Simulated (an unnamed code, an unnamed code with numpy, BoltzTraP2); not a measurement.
# Carriers in CsCuBr2 (invented, alpha-NaFeO2 type), part 4 of 4

How do electrons and holes move in CsCuBr2 (invented, alpha-NaFeO2 type)? Find the band edges, their curvature and the transport coefficients against doping.

unnamed code; DFT PBE, scalar-relativistic, plane waves, PAW.

So far, gap on the ground-state mesh (eV): step 2 (a first look on a coarse mesh) 1.14; step 3 (rough relaxation) 1.08; step 4 (relaxation) 1.09; step 5 (tight relaxation) 1.09; step 7 (effective masses) 1.09.

### Step 9. BoltzTraP2 (continued)

Resolved: 1.6 or more steps of the interpolation mesh to the thermal or Fermi wavevector, and some 400 points in the thermal shell; interpolated between the rows of .condtens and .halltens to the stated doping; y agrees with x. Transport, by row, the first 40 of 48 rows:

| T (K) | doping (cm^-3, + holes) | mu - E_VBM (eV) | S x (uV/K) | S z (uV/K) | sigma/tau x (1/(Ω m s)) | sigma/tau z (1/(Ω m s)) | kappa_e/tau x (W/(m K s)) | kappa_e/tau z (W/(m K s)) | R_H xyz, B along z (cm³/C) | resolved by the mesh |
| --- | --- | --- | --- | --- | --- | --- | --- | --- | --- | --- |
| 200 | -1.00e21 | 1.96 | -8.6 | -3.7 | 5.99e19 | 3.37e19 | 2.39e14 | 1.59e14 | -0.00549 | yes |
| 200 | -3.00e20 | 1.56 | -5.6 | -14.6 | 2.35e19 | 1.72e19 | 1.04e14 | 8.21e13 | -0.02 | yes |
| 200 | -1.00e20 | 1.335 | -14.5 | -28.7 | 8.61e18 | 7.05e18 | 4.22e13 | 3.32e13 | -0.063 | no |
| 200 | -3.00e19 | 1.205 | -68.7 | -58 | 2.84e18 | 2.32e18 | 1.21e13 | 1.12e13 | -0.205 | no |
| 200 | -1.00e19 | 1.144 | -115.7 | -123 | 9.82e17 | 7.99e17 | 3.83e12 | 3.33e12 | -0.612 | no |
| 200 | -1.00e18 | 1.081 | -278.3 | -286.3 | 9.75e16 | 7.90e16 | 4.01e11 | 3.08e11 | -6.29 | no |
| 200 | 1.00e18 | 0.096 | 708.1 | 688.5 | 1.07e16 | 2.44e15 | 4.08e10 | 8.90e9 | 7.27 | yes |
| 200 | 1.00e19 | 0.0562 | 510.3 | 490.9 | 1.07e17 | 2.43e16 | 4.07e11 | 8.91e10 | 0.727 | yes |
| 200 | 3.00e19 | 0.0369 | 416.9 | 397.7 | 3.19e17 | 7.22e16 | 1.21e12 | 2.66e11 | 0.242 | yes |
| 200 | 1.00e20 | 0.0151 | 317.4 | 298.9 | 1.04e18 | 2.33e17 | 3.97e12 | 8.66e11 | 0.0726 | yes |
| 200 | 3.00e20 | -0.0066 | 233.3 | 216.9 | 2.97e18 | 6.43e17 | 1.13e13 | 2.44e12 | 0.0242 | yes |
| 200 | 1.00e21 | -0.0347 | 154.8 | 143.6 | 8.68e18 | 1.76e18 | 3.16e13 | 6.67e12 | 0.00707 | yes |
| 400 | -1.00e21 | 1.956 | -16.8 | -4 | 5.44e19 | 3.30e19 | 5.00e14 | 3.01e14 | -0.00599 | yes |
| 400 | -3.00e20 | 1.557 | -27.4 | -27.7 | 2.24e19 | 1.70e19 | 2.12e14 | 1.61e14 | -0.0207 | yes |
| 400 | -1.00e20 | 1.332 | -56.5 | -54.8 | 8.60e18 | 6.97e18 | 7.99e13 | 6.35e13 | -0.0625 | yes |
| 400 | -3.00e19 | 1.196 | -115.3 | -113.1 | 2.76e18 | 2.31e18 | 2.32e13 | 1.92e13 | -0.208 | no |
| 400 | -1.00e19 | 1.125 | -189.2 | -189.2 | 9.38e17 | 7.88e17 | 7.43e12 | 6.05e12 | -0.628 | no |
| 400 | -1.00e18 | 1.03 | -375.5 | -377.3 | 9.47e16 | 7.88e16 | 7.24e11 | 5.85e11 | -6.3 | no |
| 400 | 1.00e18 | 0.2445 | 809.6 | 812.4 | 6.70e15 | 1.40e15 | 2.89e10 | 8.46e9 | 7.82 | yes |
| 400 | 1.00e19 | 0.1651 | 611.3 | 614.1 | 6.70e16 | 1.40e16 | 2.89e11 | 8.45e10 | 0.782 | yes |
| 400 | 3.00e19 | 0.1271 | 516.8 | 519.7 | 2.00e17 | 4.19e16 | 8.65e11 | 2.53e11 | 0.26 | yes |
| 400 | 1.00e20 | 0.0852 | 413.6 | 417 | 6.63e17 | 1.38e17 | 2.86e12 | 8.37e11 | 0.0779 | yes |
| 400 | 3.00e20 | 0.0461 | 320.5 | 325.1 | 1.95e18 | 4.05e17 | 8.35e12 | 2.46e12 | 0.0258 | yes |
| 400 | 1.00e21 | 6.00e-4 | 221.2 | 229.5 | 6.08e18 | 1.25e18 | 2.57e13 | 7.71e12 | 0.00756 | yes |
| 600 | -1.00e21 | 1.95 | -24 | -3.2 | 5.30e19 | 3.21e19 | 7.59e14 | 4.02e14 | -0.00612 | yes |
| 600 | -3.00e20 | 1.552 | -44.7 | -40.7 | 2.21e19 | 1.68e19 | 3.11e14 | 2.30e14 | -0.0208 | yes |
| 600 | -1.00e20 | 1.324 | -84.7 | -80.6 | 8.49e18 | 6.83e18 | 1.11e14 | 8.79e13 | -0.0624 | yes |
| 600 | -3.00e19 | 1.181 | -156.2 | -153 | 2.71e18 | 2.24e18 | 3.25e13 | 2.61e13 | -0.208 | yes |
| 600 | -1.00e19 | 1.097 | -238.4 | -236.3 | 9.18e17 | 7.66e17 | 1.06e13 | 8.47e12 | -0.627 | yes |
| 600 | -1.00e18 | 0.9648 | -430.3 | -429.1 | 9.26e16 | 7.71e16 | 1.04e12 | 8.31e11 | -6.28 | yes |
| 600 | 1.00e18 | 0.407 | 842.5 | 859 | 4.85e15 | 1.07e15 | 2.47e10 | 1.13e10 | 8.37 | yes |
| 600 | 1.00e19 | 0.2879 | 644.9 | 663.8 | 4.84e16 | 1.07e16 | 1.95e11 | 6.84e10 | 0.842 | yes |
| 600 | 3.00e19 | 0.231 | 550.3 | 569.2 | 1.45e17 | 3.20e16 | 5.83e11 | 2.04e11 | 0.281 | yes |
| 600 | 1.00e20 | 0.1684 | 446.6 | 465.8 | 4.81e17 | 1.06e17 | 1.93e12 | 6.77e11 | 0.0841 | yes |
| 600 | 3.00e20 | 0.1106 | 352.1 | 371.9 | 1.42e18 | 3.15e17 | 5.72e12 | 2.01e12 | 0.0279 | yes |
| 600 | 1.00e21 | 0.0449 | 248.8 | 270.7 | 4.54e18 | 1.01e18 | 1.82e13 | 6.43e12 | 0.00827 | yes |
| 800 | -1.00e21 | 1.942 | -31.7 | -2.6 | 5.23e19 | 3.09e19 | 9.94e14 | 4.73e14 | -0.00618 | yes |
| 800 | -3.00e20 | 1.545 | -59.7 | -53.2 | 2.18e19 | 1.64e19 | 3.97e14 | 2.86e14 | -0.0209 | yes |
| 800 | -1.00e20 | 1.313 | -108.9 | -103.7 | 8.34e18 | 6.65e18 | 1.39e14 | 1.08e14 | -0.0626 | yes |
| 800 | -3.00e19 | 1.159 | -188.8 | -184.4 | 2.64e18 | 2.17e18 | 4.10e13 | 3.23e13 | -0.209 | yes |

Where its mesh resolves the carriers it lies within 1 µV/K of the own sums, in the mean over directions.

### Step 10. What came out

```
gap                                                      : 1.092 eV, indirect
valence-band maximum                                     : T
conduction-band minimum                                  : Γ
electron masses (mₑ)                                     : 0.282, 0.282, 0.327
hole masses along [100], from the top branch down (mₑ)   : 3.13, 0.837
hole masses along [001], from the top branch down (mₑ)   : 5.46, 5.46
Seebeck coefficient at 300 K, n-type 1e19 cm⁻³ (x, y, z) : -157, -157, -156 µV/K
Seebeck coefficient at 300 K, p-type 1e19 cm⁻³ (x, y, z) : 577, 577, 567 µV/K
```

**Reading.** CsCuBr2 (invented, alpha-NaFeO2 type) has an indirect gap of 1.09 eV at this level, from T to Γ, with conductivity masses of 0.30 mₑ (from the curvature) for electrons and 4.6 mₑ (thermal average) for holes. The valence top is 2-fold degenerate, so holes have several branches whose masses depend on direction. At 1e20 cm⁻³ and 300 K the power factor over τ is larger for holes, by a factor of 5.7; equal relaxation times are assumed, which favours heavy bands. At low doping and high temperature, carriers excited across this gap cut the Seebeck coefficient and raise the Lorenz number. BoltzTraP2 and the finer own interpolation differ by 0 µV/K in the median over 12 shared points, 1 at most. Between 1e17 and 1e18 cm⁻³ the Seebeck coefficient of holes falls by 198 µV/K, the (k/e) ln 10 = 198 µV/K a decade of a non-degenerate gas. At 300 K and 1e18 cm⁻³ the holes give a Lorenz number of 1.44e-8 V²/K², against 1.86e-8 for one parabolic band: bands that are flat along one direction or narrow against kT pull it down (1.49e-8 in two dimensions). Holes this heavy tend to trap themselves as small polarons, for which band transport fails. Semilocal functionals usually give gaps that are too small, and light masses that are too light along with them. Spin–orbit coupling is left out, which can shift and split bands of the heavier elements. The structure was built on a prototype and is not known to exist; its stability against other structures was not tested. The strained cells run in the unnamed code gave a negative elastic constant or turned metallic, so no strain derivatives are taken from them. A zone-centre mode is imaginary: this structure is unstable and would distort. An elastic constant combination is negative: this structure is mechanically unstable.

Wall times in the study that this comes from, which may hold more runs than are used here (CsCuBr2, 4 atoms), all on 2 threads of Arm Neoverse V1, shared host:

| program | run | level | k-mesh | cutoff | dense mesh | runs | wall time |
| --- | --- | --- | --- | --- | --- | --- | --- |
| unnamed code | SCF | PBE | 6×6×6 | 420 eV | – | 1 | 4.2 s |
| unnamed code | cell relaxation | PBE | 6×6×6 to 9×9×9 | 420 eV | – | 3 | 32 to 50 s each |
| unnamed code | SCF, dense-mesh levels and bands, from a saved state | PBE | 9×9×9 | 420 eV | 18×18×18 | 1 | 54 s |
| unnamed code | SCF and states at listed k-points, from a saved state | PBE | 9×9×9 | 420 eV | – | 1 | 21 s |
| BoltzTraP2 | BoltzTraP2 interpolation and integration | PBE | – | – | 18×18×18 | 1 | 6.2 s |
| unnamed code | relaxation of atoms and states at listed k-points | PBE | 6×6×6 | 420 eV | – | 6 | 8 to 42 s each |
| unnamed code | SCF (altered settings) | PBE | 6×6×6 | 420 eV | – | 2 | 1.5 to 38 s each |
| unnamed code | DFPT phonons | PBE | 9×9×9 | 420 eV | – | 1 | 14 min |
| unnamed code | SCF | PBE, spin-orbit | 9×9×9 | 420 eV | – | 1 | 94 s |
| unnamed code | SCF, dense-mesh levels and bands, from a saved state | PBE, spin-orbit | 9×9×9 | 420 eV | 18×18×18 | 1 | 15 min |
| unnamed code | SCF and states at listed k-points, from a saved state | PBE, spin-orbit | 9×9×9 | 420 eV | – | 1 | 4.8 min |
| BoltzTraP2 | BoltzTraP2 interpolation and integration | PBE, spin-orbit | – | – | 18×18×18 | 1 | 20 s |
| unnamed code | SCF | r2SCAN | 9×9×9 | 500 eV | – | 2 | 24 to 28 s each |
| unnamed code | SCF, dense-mesh levels and bands, from a saved state | r2SCAN | 9×9×9 | 500 eV | 18×18×18 | 1 | 1.8 min |
| unnamed code | SCF and states at listed k-points, from a saved state | r2SCAN | 9×9×9 | 500 eV | – | 1 | 44 s |
| BoltzTraP2 | BoltzTraP2 interpolation and integration | r2SCAN | – | – | 18×18×18 | 1 | 6.8 s |

[Launcher and loader lines and one remark on files are left out of these logs.]

[Logs are printed without paths, hosts, clocks, repeated set-up lines and the standing remarks that a program may print on its own settings, such as how far it seeks lower states.]

[Hosts, paths, dates, database ids (printed as entryN), source tags and the programs' standing remarks are cut or masked in the printed files.]
